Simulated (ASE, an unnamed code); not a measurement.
# Be(11-20)/LiH3O2(111) interface (228 atoms): cost and accuracy of settings, part 2 of 3

One fixed geometry of Be(11-20)/LiH3O2(111) interface (228 atoms) is solved on a ladder of settings. A setting counts as converged where the r.m.s. difference of forces stays under 1 % of the r.m.s. force.

unnamed code; Kohn-Sham DFT, PBE, PAW (set soft_2), plane waves.

The cell: 132 Be, 16 Li, 48 H and 32 O. The host structure and its lattice constant were typed by rule, without a check against the phase diagram.

So far. Step 3 (RPW86 exchange with PBE correlation+rVV10): Forces differ from the reference by 60 meV/Å r.m.s., 7.2 % of their size; the pressure by -0.85 GPa. It took 1.8 min and 12 cycles; the reference's time can't be set against it, since the two runs asked for unlike analyses. Step 4 (Functional r2SCAN (500 eV)): Forces differ from the reference by 154 meV/Å r.m.s., 18 % of their size; the pressure by -0.99 GPa.

**5. Support functions medium**

The cell is solved in localised support functions. The level medium gives here a grid of 108×48×72 points and a radius of 3.31 Å. Besides, the program derives a nominal cutoff of 464 eV for this run, against the reference's 420.

This step: Kohn-Sham DFT, PBE, PAW (set soft_2), localised support functions (medium) (unnamed code).

The input, input.yaml:

```yaml
crystal:
  lattice:
    - [18.3522, 0.0, 0.0]
    - [1.79109, 8.50566, 0.0]
    - [0.0, 0.0, 13.17329]
  atoms:
    [... the 228 atom lines of step 2 ...]
kpoints:
  mp_grid: { grid: [1, 2, 1] }
hamiltonian:
  xc: pbe
scf:
  occupations: { method: gaussian, width: 0.025 }
  eigensolver: { kind: { support_functions: { accuracy: medium } } }
  mixing: { beta: 0.4 }
  max_iter: 150
output:
  forces: true
  stress: true
```

Run with:

```
$ dft run input.yaml --threads 4 --pin off --max-ram 8192MiB --backend cpu --events-out ev --progress --plain --runs-dir out
```

Numbers of over 12 decimals in the logs are rounded to 6 here.

Log:

```text
Warning: scf.eigensolver.kind.support_functions: disabling space-group detection — the functions' gradient is summed over unrotated k-points, so no spatial operation reduces the k-mesh or symmetrises the density; time reversal is kept, so that k and −k are solved as one point where they differ and the mesh holds both, and exact exchange and, on two spinor components, a DFT+U term hold to it where the run has them: [...]
Warning: basis.ecutwfc = 464 eV, auto-derived: no grid that the accuracy of the support functions lays serves the files at the lower one that their records recommend; a deck with other species or settings can derive another value
settings of this run that can trade accuracy for cost: scf.eigensolver.kind.support_functions [...]
[...]
Crystal: 228 atoms, lattice volume = 2056.319 Å³
Basis set: ecut = 464 eV, 46681 PW (Γ), exchange–correlation on 270×128×192 points (8 copies of the dense FFT grid, shifted against one another)
Bands: 332, of which v1, the nominal top of the filled ones, is band 276 counted from 1 (275 counted from 0)
Symmetry: 1 space group operations
k-points: 2
[...]
Eigensolver: Support functions (medium, 108×48×72 points, laid for a spacing of at most 0.183426 Å, radius 3.314690 Å, 2 species' potentials softened for the grid, 4 wholly corrected for its errors in the mean over positions, 4 with the egg-box correction, energy correction by stochastic trace)
[...]
SCF iter   1: F=—  HF=-34398.468518 eV  |F-HF|=—  |Δ(HF+E_count)|=         —  Δρ=5.83e-2  dr2=4.19e2  ethr=1.00e-1
[...]
SCF iter  15: F=—  HF=-34423.445224 eV  |F-HF|=—  |Δ(HF+E_count)|=   1.27e-3  Δρ=1.39e-5  dr2=6.56e-6  ethr=2.08e-8  κ⁻¹=6.5e-6(r=7)
SCF iter  16: F=-34423.446309 eV  HF=-34423.446309 eV  |F-HF|=1.91e-7  |Δ(HF+E_count)|=   1.09e-3  Δρ=9.12e-6  dr2=2.26e-6  ethr=1.19e-9
SCF 1 converged in 16 iterations: F = -34423.470326 eV  dr2 = 2.26e-6
[...]
SCF converged after 16 iterations
Stability not checked: this state was not tested for a lower state beside it, because the mixer in use, unlike msr1, does not test its closes by its own steps (another_mixer; see scf.mixing.algorithm and scf.lower_state_search)
Free energy (F): -34423.470326 eV
[...]
Internal energy: -34423.448950 eV  (E = F + TS)
E sigma→0 (E₀):  -34423.459638 eV
Entropy (-TS):   -0.021377 eV (-0.094 meV/atom)
Fermi energy:    5.015867 eV
[...]
Σ components = -34423.470326   (vs F -34423.470326, Δ=0.00e0)
--- Forces (eV/Å), atoms counted from 1 ---
  atom   1  Be     0.04885786     0.21403852     0.96102507
  atom   2  Be    -0.07835059    -0.20162507     0.69722613
  atom   3  Be    -0.05462163     0.22555560    -0.44395917
  atom   4  Be    -0.26174215    -0.19943446    -0.01343421
[...]
atom 228  O      1.59713217    -0.05579411    -0.14964065
  max |Σ_I F_I| component: 1.94e-3 eV/Å
--- Stress (GPa, compression-positive) ---
       -6.388499      -0.195390       0.113822
       -0.195400      -5.014175       0.302044
        0.113811       0.302040      -3.144536
  P = ⅓ Tr σ = -4.8491 GPa (-48.491 kbar)
--- Band table (eV) ---
[...]
guard bands above this table: 48 of the run's 332 bands (output.publish_guard_bands: true publishes all)
[...]
```

The job ended after 3.1 min (4 threads of Intel Xeon Platinum 8488C (Sapphire Rapids), shared host; peak memory 4.3 GiB).

The program notes that the band table was not solved further than the SCF left it and it switched symmetry off.

Keys that differ from the reference: support_functions.accuracy = "medium", scf.max_iter = 150 and scf.mixing.beta = 0.4.

Forces differ from the reference by 6.0 meV/Å r.m.s., 0.73 % of their size, within a tolerance of 1 %; the energy by -2.1 meV/atom and the pressure by -0.024 GPa. It took 3.1 min and 16 cycles; the reference's time can't be set against it, since the two runs asked for unlike analyses.

**6. Cutoff 350 eV**

A lower cutoff means fewer plane waves; the question is what that does to the forces. It goes from 420 to 350 eV.

This step: Kohn-Sham DFT, PBE, PAW (set soft_2), plane waves (unnamed code).

input.yaml, the sections that differ from step 5:

```yaml
scf:
  occupations: { method: gaussian, width: 0.025 }
output:
  forces: true
  stress: true
  populations: true
  dos:
    method: { smearing: { sigma: 0.1 } }
    de: 0.1
    projected: { site_lists: { Be: [Be], H: [H], Li: [Li], O: [O] } }
  eigenvalues: true
basis:
  ecutwfc: "350 eV"
# crystal, kpoints, hamiltonian: as in step 5
```

Log:

```text
Warning: basis.ecutwfc = 350 eV is below the records' recommended 420 eV, and the density's cutoff is lower with it unless basis.ecutrho_ratio is high enough to keep the records' density cutoff: compare with a run at a higher cutoff
[...]
Crystal: 228 atoms, lattice volume = 2056.319 Å³
Basis set: ecut = 350 eV, 30583 PW (Γ), exchange–correlation on 240×108×162 points (8 copies of the dense FFT grid, shifted against one another)
Bands: 504, of which v1, the nominal top of the filled ones, is band 276 counted from 1 (275 counted from 0)
Symmetry: 1 space group operations
[...]
k-points: 2
[...]
SCF iter   1: F=—  HF=-34420.327532 eV  |F-HF|=—  |Δ(HF+E_count)|=         —  Δρ=6.75e-3  dr2=9.22e0  ethr=1.77e-3  ⟨swp⟩=10.0  Hψ=6745  notcnv=0  defer=127
[...]
SCF iter  11: F=—  HF=-34419.464305 eV  |F-HF|=—  |Δ(HF+E_count)|=   4.58e-7  Δρ=3.13e-6  dr2=5.76e-7  ethr=1.16e-9  ⟨swp⟩=2.0  Hψ=743  notcnv=0  defer=437
SCF iter  12: F=-34419.464305 eV  HF=-34419.464305 eV  |F-HF|=4.31e-8  |Δ(HF+E_count)|=   1.30e-7  Δρ=9.85e-7  dr2=7.42e-8  ethr=1.81e-11  ⟨swp⟩=14.5  Hψ=6918  notcnv=0
SCF 1 converged in 12 iterations: F = -34419.464305 eV  dr2 = 7.42e-8
[...]
SCF converged after 12 iterations
Free energy (F): -34419.464305 eV
[...]
Internal energy: -34419.442727 eV  (E = F + TS)
E sigma→0 (E₀):  -34419.453516 eV
Entropy (-TS):   -0.021577 eV (-0.095 meV/atom)
Fermi energy:    5.014927 eV
[...]
Σ components = -34419.464305   (vs F -34419.464305, Δ=0.00e0)
--- Forces (eV/Å), atoms counted from 1 ---
  atom   1  Be     0.04939699     0.21398961     0.96190250
  atom   2  Be    -0.07823457    -0.20136545     0.69778391
  atom   3  Be    -0.05483015     0.22517963    -0.44343834
  atom   4  Be    -0.26176228    -0.19912112    -0.01316035
[...]
atom 228  O      1.61664856    -0.05286003    -0.14070946
  max |Σ_I F_I| component: 1.11e-3 eV/Å
--- Stress (GPa, compression-positive) ---
       -6.316463      -0.197311       0.097445
       -0.197320      -4.987716       0.285277
        0.097431       0.285272      -3.145979
  P = ⅓ Tr σ = -4.8167 GPa (-48.167 kbar)
--- Band table (eV) ---
[...]
--- Löwdin populations: 228 sites ---
  site symbol       q [e]
     0     Be      1.1769
     1     Be      1.1676
     2     Be      1.2912
[...]
227      O      7.0140
  spilling = 0.176633 (of n_electrons = 552.000000)
```

Run time: 58 s. Hardware: 4 threads; peak memory 5.3 GiB.

The program notes that the cutoff lies under the one recommended for these potentials.

Forces differ from the reference by 12 meV/Å r.m.s., 1.4 % of their size, over a tolerance of 1 %; the energy by +15 meV/atom.

**7. Cutoff 500 eV**

A higher cutoff tests whether the basis of the reference is converged. It goes from 420 to 500 eV.

input.yaml: that of step 6 with these lines changed.

```diff
@@ -23,2 +23,2 @@
 basis:
-  ecutwfc: "350 eV"
+  ecutwfc: "500 eV"
```

Log:

```text
[...]
Crystal: 228 atoms, lattice volume = 2056.319 Å³
Basis set: ecut = 500 eV, 52167 PW (Γ), exchange–correlation on 270×128×200 points (8 copies of the dense FFT grid, shifted against one another)
Bands: 504, of which v1, the nominal top of the filled ones, is band 276 counted from 1 (275 counted from 0)
Symmetry: 1 space group operations
[...]
k-points: 2
[...]
SCF iter   1: F=—  HF=-34424.248604 eV  |F-HF|=—  |Δ(HF+E_count)|=         —  Δρ=7.01e-3  dr2=9.57e0  ethr=1.77e-3  ⟨swp⟩=10.0  Hψ=6771  notcnv=0  defer=141
[...]
SCF iter  12: F=—  HF=-34423.312849 eV  |F-HF|=—  |Δ(HF+E_count)|=   1.47e-7  Δρ=1.40e-6  dr2=3.63e-7  ethr=1.02e-10  ⟨swp⟩=2.0  Hψ=975  notcnv=0  defer=437
SCF iter  13: F=-34423.312849 eV  HF=-34423.312849 eV  |F-HF|=2.86e-8  |Δ(HF+E_count)|=   6.69e-9  Δρ=5.70e-7  dr2=3.99e-8  ethr=1.81e-11  ⟨swp⟩=16.0  Hψ=6395  notcnv=0
SCF 1 converged in 13 iterations: F = -34423.312849 eV  dr2 = 3.99e-8
[...]
SCF converged after 13 iterations
Free energy (F): -34423.312849 eV
[...]
Internal energy: -34423.291293 eV  (E = F + TS)
E sigma→0 (E₀):  -34423.302071 eV
Entropy (-TS):   -0.021557 eV (-0.095 meV/atom)
Fermi energy:    5.015938 eV
[...]
Σ components = -34423.312849   (vs F -34423.312849, Δ=0.00e0)
--- Forces (eV/Å), atoms counted from 1 ---
  atom   1  Be     0.04898589     0.21390389     0.96089736
  atom   2  Be    -0.07847521    -0.20158338     0.69710407
  atom   3  Be    -0.05461820     0.22536774    -0.44399815
  atom   4  Be    -0.26199754    -0.19928544    -0.01363252
[...]
atom 228  O      1.60909700    -0.05344596    -0.14384012
  max |Σ_I F_I| component: 1.90e-4 eV/Å
--- Stress (GPa, compression-positive) ---
       -6.367110      -0.193988       0.116476
       -0.193998      -5.009318       0.301729
        0.116462       0.301724      -3.138755
  P = ⅓ Tr σ = -4.8384 GPa (-48.384 kbar)
--- Band table (eV) ---
[...]
--- Löwdin populations: 228 sites ---
  site symbol       q [e]
     0     Be      1.1769
     1     Be      1.1676
     2     Be      1.2912
[...]
227      O      7.0075
  spilling = 0.176801 (of n_electrons = 552.000000)
```

Elapsed: 2.1 min, on 4 threads; peak memory 7.4 GiB; 8.3 min of CPU time.

Forces differ from the reference by 3.3 meV/Å r.m.s., 0.39 % of their size, within a tolerance of 1 %; the energy by -1.4 meV/atom. It took 2.1 min and 13 cycles; the reference's time can't be set against it, since the two runs asked for unlike analyses.

**8. Accuracy high**

The program's preset is set to high. The cutoff stays at 420 eV, so this doesn't test the plane-wave basis.

input.yaml: that of step 7 with these lines changed.

```diff
@@ -18,3 +18,3 @@
   dos:
-    method: { smearing: { sigma: 0.1 } }
+    method: { smearing: { sigma: 0.15 } }
     de: 0.1
@@ -22,3 +22,2 @@
   eigenvalues: true
-basis:
-  ecutwfc: "500 eV"
+accuracy: high
```

Log:

```text
[...]
Crystal: 228 atoms, lattice volume = 2056.319 Å³
Basis set: ecut = 420 eV, 40213 PW (Γ), exchange–correlation on 288×144×216 points (8 copies of the dense FFT grid, shifted against one another)
Bands: 504, of which v1, the nominal top of the filled ones, is band 276 counted from 1 (275 counted from 0)
Symmetry: 1 space group operations
[...]
k-points: 2
[...]
SCF iter   1: F=—  HF=-34423.919109 eV  |F-HF|=—  |Δ(HF+E_count)|=         —  Δρ=6.89e-3  dr2=9.52e0  ethr=1.77e-3  ⟨swp⟩=10.0  Hψ=6680  notcnv=0  defer=131
[...]
SCF iter  14: F=—  HF=-34422.984969 eV  |F-HF|=—  |Δ(HF+E_count)|=  7.20e-10  Δρ=2.72e-7  dr2=7.06e-9  ethr=7.87e-12  ⟨swp⟩=2.0  Hψ=701  notcnv=0
SCF iter  15: F=-34422.984969 eV  HF=-34422.984969 eV  |F-HF|=1.51e-9  |Δ(HF+E_count)|=  9.39e-10  Δρ=1.11e-7  dr2=2.06e-9  ethr=1.00e-12  ⟨swp⟩=3.0  Hψ=2086  notcnv=0
SCF 1 converged in 15 iterations: F = -34422.984969 eV  dr2 = 2.06e-9
[...]
SCF converged after 15 iterations
Free energy (F): -34422.984969 eV
[...]
Internal energy: -34422.963414 eV  (E = F + TS)
E sigma→0 (E₀):  -34422.974192 eV
Entropy (-TS):   -0.021554 eV (-0.095 meV/atom)
Fermi energy:    5.015809 eV
[...]
Σ components = -34422.984969   (vs F -34422.984969, Δ=0.00e0)
--- Forces (eV/Å), atoms counted from 1 ---
  atom   1  Be     0.04898309     0.21387929     0.96100405
  atom   2  Be    -0.07849505    -0.20166633     0.69699024
  atom   3  Be    -0.05460074     0.22534205    -0.44391824
  atom   4  Be    -0.26194264    -0.19929467    -0.01365374
[...]
atom 228  O      1.61783078    -0.05176866    -0.13909812
  max |Σ_I F_I| component: 1.96e-5 eV/Å
--- Stress (GPa, compression-positive) ---
       -6.345460      -0.194350       0.117047
       -0.194360      -4.999600       0.300144
        0.117032       0.300139      -3.131480
  P = ⅓ Tr σ = -4.8255 GPa (-48.255 kbar)
--- Band table (eV) ---
[...]
--- Löwdin populations: 228 sites ---
  site symbol       q [e]
     0     Be      1.1769
     1     Be      1.1676
     2     Be      1.2912
[...]
227      O      7.0086
  spilling = 0.176772 (of n_electrons = 552.000000)
```

The job ended after 80 s (4 threads; peak memory 6.4 GiB).

Forces differ from the reference by 0.01 meV/Å r.m.s., 0.0012 % of their size, well within a tolerance of 1 %.

**9. Γ point alone**

Dropping to Γ tests how far the cell itself samples the zone.

input.yaml, the sections that differ from step 8:

```yaml
kpoints:
  mp_grid: { grid: [1, 1, 1] }
output:
  forces: true
  stress: true
  populations: true
  dos:
    method: { smearing: { sigma: 0.1 } }
    de: 0.1
    projected: { site_lists: { Be: [Be], H: [H], Li: [Li], O: [O] } }
  eigenvalues: true
# crystal, hamiltonian, scf: as in step 8
# accuracy: removed
```

Log:

```text
[...]
Crystal: 228 atoms, lattice volume = 2056.319 Å³
Basis set: ecut = 420 eV, 40213 PW (Γ), exchange–correlation on 250×120×180 points (8 copies of the dense FFT grid, shifted against one another)
Bands: 504, of which v1, the nominal top of the filled ones, is band 276 counted from 1 (275 counted from 0)
Symmetry: 1 space group operations
[...]
k-points: 1
[...]
SCF iter   1: F=—  HF=-34426.000619 eV  |F-HF|=—  |Δ(HF+E_count)|=         —  Δρ=6.31e-3  dr2=4.54e0  ethr=1.77e-3  ⟨swp⟩=10.0  Hψ=3295  notcnv=0  defer=71
[...]
SCF iter  12: F=-34425.432748 eV  HF=-34425.432748 eV  |F-HF|=1.75e-8  |Δ(HF+E_count)|=   1.93e-8  Δρ=6.06e-7  dr2=3.51e-8  ethr=1.81e-11  ⟨swp⟩=15.0  Hψ=3127  notcnv=0
SCF 1 converged in 12 iterations: F = -34425.432748 eV  dr2 = 3.51e-8
[...]
SCF converged after 12 iterations
Free energy (F): -34425.432748 eV
[...]
Internal energy: -34425.408808 eV  (E = F + TS)
E sigma→0 (E₀):  -34425.420778 eV
Entropy (-TS):   -0.023940 eV (-0.105 meV/atom)
Fermi energy:    4.977443 eV
[...]
--- Forces (eV/Å), atoms counted from 1 ---
  atom   1  Be     0.14871477     0.08309184     1.02298502
  atom   2  Be    -0.23121556    -0.09418360     0.76388203
  atom   3  Be    -0.03050825     0.16318401    -0.37164155
  atom   4  Be    -0.30857702    -0.09518647    -0.04207442
  atom   5  Be    -0.39665867     0.17235406    -0.07403654
  atom   6  Be     0.13918241     0.08792586     0.00745540
  atom   7  Be    -0.08216215    -0.08887784     0.37211070
  atom   8  Be    -0.20424551     0.29953230    -0.08792615
  atom   9  Be     0.04205216     0.17145979     0.18467582
  atom  10  Be    -0.04392175    -0.16211575     0.42173738
  atom  11  Be    -0.16117826     0.25299689     1.03744421
  atom  12  Be    -0.36571397     0.04635222    -1.70091488
  atom  13  Be     0.23779364    -0.31229056     0.65813894
  atom  14  Be     0.21476630     0.56974051     1.25998125
[...]
atom 227  O      1.00160584    -0.48773028     0.45946100
  atom 228  O      1.61367445    -0.08594679    -0.18016758
  max |Σ_I F_I| component: 6.35e-4 eV/Å
--- Stress (GPa, compression-positive) ---
       -6.332025       0.717594       0.061527
        0.717584      -4.226195       0.409891
        0.061513       0.409886      -3.981937
  P = ⅓ Tr σ = -4.8467 GPa (-48.467 kbar)
--- Band table (eV) ---
[...]
--- Löwdin populations: 228 sites ---
  site symbol       q [e]
     0     Be      1.1735
     1     Be      1.1670
     2     Be      1.3067
[...]
227      O      7.0075
  spilling = 0.173603 (of n_electrons = 552.000000)
```

The job ended after 29 s (4 threads; peak memory 3.1 GiB).

Forces differ from the reference by 57 meV/Å r.m.s., 6.8 % of their size, far over a tolerance of 1 %; the energy by -11 meV/atom and the pressure by -0.021 GPa. The setting is coarser than the default on purpose.

**10. The ladder side by side**

Each row is set against the plane-wave reference (Kohn-Sham DFT, PBE, PAW (set soft_2), plane waves; r.m.s. force component 0.832 eV/Å). Energies are set beside the reference only for runs with its functional, potentials and electron count. The program adds a Pulay correction for the finite basis to its stress, so pressure follows the cutoff otherwise than in a code without one. Times are for 4 threads of Intel Xeon Platinum 8488C (Sapphire Rapids), shared host. The reference's time includes the DOS and grids, which some other runs skip.

| run | Δ force, r.m.s. (meV/Å) | share of r.m.s. force (%) | Δ energy (meV/atom) | Δ pressure (GPa) | cycles | time | host memory (GiB) |
| --- | --- | --- | --- | --- | --- | --- | --- |
| reference | - | - | - | - | 13 | 76 s | 6.2 |
| rPW86 exchange with PBE correlation+rVV10 | 59.5 | 7.16 | - | -0.853 | 12 | 1.8 min | 6.7 |
| functional r2SCAN (500 eV) | 154 | 18.5 | - | -0.991 | 16 | 3.6 min | 7.5 |
| support functions medium | 6.04 | 0.726 | -2.13 | -0.0235 | 16 | 3.1 min | 4.3 |
| cutoff 350 eV | 12.0 | 1.45 | 15.4 | 0.0088 | 12 | 58 s | 5.3 |
| cutoff 500 eV | 3.29 | 0.395 | -1.44 | -0.0129 | 13 | 2.1 min | 7.4 |
| accuracy high | 0.01 | 0.0012 | 0 | 0 | 15 | 80 s | 6.4 |
| Γ point alone | 56.8 | 6.83 | -10.7 | -0.0212 | 12 | 29 s | 3.1 |

[end of part 2 of 3]

[Logs are printed without paths, hosts, clocks, repeated set-up lines and the standing remarks that a program may print on its own settings, such as how far it seeks lower states.]

[Hosts, paths, dates, database ids (printed as entryN), source tags and the programs' standing remarks are cut or masked in the printed files.]
